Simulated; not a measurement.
# The 1T-SnSSe bilayer (AA) between two gates, part 2 of 2

Aim: screening and gap of the neutral 1T-SnSSe bilayer (AA) between oppositely charged gates.

Plane-wave DFT, PBE-D3(BJ), built-in PAW (the session's first sound run).

So far, gap, the smaller of path and mesh (eV): step 3 (gated layer, displacement field 0, start network) 0.805; step 4 (displacement field 0.905 V/nm) 0.764; step 5 (displacement field 1.81 V/nm) 0.721; step 6 (displacement field 2.71 V/nm) 0.676; step 7 (displacement field 3.62 V/nm) 0.632.

### Step 8. Gated layer, displacement field -1.81 V/nm (continued)

The density of states has structure finer than the step of the table below, so its rows give means over 0.2 eV, whole bins alone (the curve runs from -3 to 2.41 eV). Peaks (eV: height): -2.62: 6.90, -1.56: 13.0, -1.23: 14.7, -1.00: 16.0, 1.21: 5.81, 1.74: 7.53, 1.96: 6.63.

Density of states against energy, zero at the Fermi level of the run, which the smearing sets inside the gap; means over each step:

```tsv
energy (eV)	density of states (states/eV a cell)
-2.8	4.37
-2.6	4.59
-2.4	3.06
-2.2	2.91
-2.0	4.28
-1.8	3.43
-1.6	8.87
-1.4	2.91
-1.2	6.79
-1.0	10.4
-0.8	5.34
-0.6	3.87
-0.4	0.467
-0.2	0
0.0	0
0.2	0
0.4	0.220
0.6	0.788
0.8	1.64
1.0	1.97
1.2	3.60
1.4	2.93
1.6	3.24
1.8	3.76
2.0	1.51
2.2	0
```

The gap, the smaller of path and mesh, is 0.869 eV.

### Step 9. The series together

This step: plane-wave DFT, PBE-D3(BJ), built-in PAW; response to a displacement field between two gates.

The potential behind each gate is read from every run and counted from the uncharged case.

This step gave:

| Quantity | Value |
| --- | --- |
| electrostatic distance between the gates | 8.702 Å |
| geometric distance between the gates | 18.99 Å |

Electron's potential behind the upper gate less behind the lower, less the value without field. Table of step of the electron's potential energy between the gates by displacement field D/eps0:

```tsv
displacement field D/eps0 (V/nm)	step of the electron's potential energy between the gates (eV)
-1.81	-1.58
0.00	0
0.90	0.788
1.81	1.58
2.71	2.36
3.62	3.15
```

The smaller of the gaps on the path and on the k-mesh, counted as 0 under 0.03 eV. Gap against displacement field D/eps0:

```tsv
displacement field D/eps0 (V/nm)	gap (eV)
-1.81	0.869
0.00	0.805
0.90	0.764
1.81	0.721
2.71	0.676
3.62	0.632
```

By hand: 3.62 V/nm over the 18.99 Å between the sheets would give 6.87 V in vacuum; the run has 3.15 V, as over 8.69 Å.

### Step 10. Varying the input

This step: plane-wave DFT, PBE-D3(BJ), built-in PAW, but for the change named below.

A run with a changed input: it repeats the earlier run at 0.905 V/nm with scf.lower_state_search to standard and hamiltonian.dispersion from d3bj to d4.

input.yaml

```yaml
crystal:
  lattice:
    - [3.74966472, 0.0, 0.0]
    - [-1.87483236, 3.2473049032, 0.0]
    - [0.0, 0.0, 46.0877022056]
  atoms:
    - { symbol: Se, position: [0.6666666667, 0.3333333333, 0.4024934877] }
    - { symbol: Sn, position: [0.0, 0.0, 0.4376013549] }
    - { symbol: S, position: [0.3333333333, 0.6666666667, 0.4693147484] }
    - { symbol: Se, position: [0.6666666667, 0.3333333333, 0.530722268] }
    - { symbol: Sn, position: [0.0, 0.0, 0.5657978093] }
    - { symbol: S, position: [0.3333333333, 0.6666666667, 0.5975065123] }
  periodic: [true, true, false]
  symmetry: { detect: true }
kpoints:
  mp_grid: { grid: [24, 24, 1] }
  band_path:
    path: [[0, 0, 0], [0.5, 0, 0], [0.33333333, 0.33333333, 0], [0, 0, 0]]
    npoints: 16
hamiltonian:
  xc: pbe
  dispersion: d4
scf:
  occupations: { method: fermi_dirac, width: 0.02585 }
  convergence: { dr2_threshold: 1.0e-10 }
  lower_state_search: standard
output:
  forces: true
  eigenvalues: true
  write_potential: true
  write_density: true
  volumetric_format: npy
external_charges:
  - { charge: 0, barrier: 10, axis: 3, height: 31.038, sigma: 0.25 }
  - { charge: -0.006088, axis: 3, height: 32.538, sigma: 0.5 }
  - { charge: 0, barrier: 10, axis: 3, height: 15.05, sigma: 0.25 }
  - { charge: 0.006088, axis: 3, height: 13.55, sigma: 0.5 }
```

On the command line:

```sh
> dft run input.yaml --threads 4 --pin off --max-ram 8192MiB --backend cpu --events-out ev --progress --plain --runs-dir out
```

The job ended after 2.5 min (4 threads of Intel Xeon at 2.50GHz (Skylake/Cascade Lake), shared host; peak memory 1.6 GiB; 9.3 min of CPU time).

This step gave:

```
gap along the path                                                                  : 0.7642 eV
smallest direct gap along the path                                                  : 1.145 eV
gap, the smaller of path and mesh                                                   : 0.7642 eV
potential beyond the upper barrier and gate, less the barrier, from the Fermi level : 6.331 eV
```

The electronic bands at the labelled points (eV, zero at the Fermi level of the run, which the smearing sets inside the gap):

```tsv
point	band 33	band 34	band 35	band 36	band 37	band 38	band 39	band 40
Γ	-0.62	-0.62	-0.40	-0.40	1.00	1.81	2.70	3.01
halfway	-1.70	-0.90	-0.85	-0.55	1.25	1.72	3.65	4.11
M	-1.58	-1.21	-1.12	-0.78	0.36	0.71	3.55	3.89
halfway	-1.74	-1.62	-1.22	-1.01	1.09	1.37	4.44	4.67
K	-1.90	-1.74	-1.15	-1.04	1.14	1.82	4.54	4.65
halfway	-1.69	-1.55	-1.06	-0.71	1.66	1.91	4.31	4.52
Γ	-0.62	-0.62	-0.40	-0.40	1.00	1.81	2.70	3.01
```

```tsv
quantity	this run	earlier run	difference
gap along the path (eV)	0.7642	0.7642	0
smallest direct gap along the path (eV)	1.145	1.145	0
potential beyond the upper barrier and gate, less the barrier, from the Fermi level (eV)	6.331	6.331	0
```

Nothing in the table moves by 0.01 in its unit.

### Step 11. Varying the input

This step: plane-wave DFT, PBE-D3(BJ), built-in PAW.

An input spoilt on purpose, to show how the run answers: it repeats the earlier run at 0.905 V/nm with kpoints.mp_grid.grid from [24, 24, 1] to [0, 24, 1], and scf.max_iter set to 60.

Changes to input.yaml since step 10:

```diff
@@ -15,3 +15,3 @@
 kpoints:
-  mp_grid: { grid: [24, 24, 1] }
+  mp_grid: { grid: [0, 24, 1] }
   band_path:
@@ -21,3 +21,3 @@
   xc: pbe
-  dispersion: d4
+  dispersion: d3bj
 scf:
@@ -25,3 +25,3 @@
   convergence: { dr2_threshold: 1.0e-10 }
-  lower_state_search: standard
+  max_iter: 60
 output:
```

It took 0.18 s on 4 threads; peak memory 0.092 GiB.

The program refused the input before any cycle.

The program's message: “Error: invalid value for `kpoints.mp_grid.grid`: each dimension must be in 1..=255”

The fault put into the input: a zero in the mesh.

### Step 12. Outcome

```yaml
gap_with_uncharged_gates: 0.805 eV
electrostatic_distance_between_the_gates: 8.70 Å
geometric_distance_between_the_gates: 19.0 Å
gap_at_3p62_v_nm: 0.632 eV
```

What this shows: The gap goes from 0.81 to 0.63 eV at 3.6 V/nm. The layers screen the field: the voltage is that of a vacuum gap 10.3 Å narrower than the real distance. The gates are charged sheets behind model barriers, not atoms. Gaps are the smaller of those on the path and on the mesh; band edges between these points would make them smaller still. Spin-orbit coupling is left out, which matters for the bands of elements this heavy.

[Logs are printed without paths, hosts, clocks, repeated set-up lines and the standing remarks that a program may print on its own settings, such as how far it seeks lower states.]

[Hosts, paths, dates, database ids (printed as entryN), source tags and the programs' standing remarks are cut or masked in the printed files.]

[Maps of the electrostatic potential energy from the program leave out the sawtooth potential of an applied field or a dipole correction, so their vacuum need not be flat; planar profiles and work functions include it.]

[The density of states shown here was stored with 400 of the rows of the run's finer table, so its peaks can read low, often by over a quarter, or be missed, and its means over a window can be off by a tenth or more.]
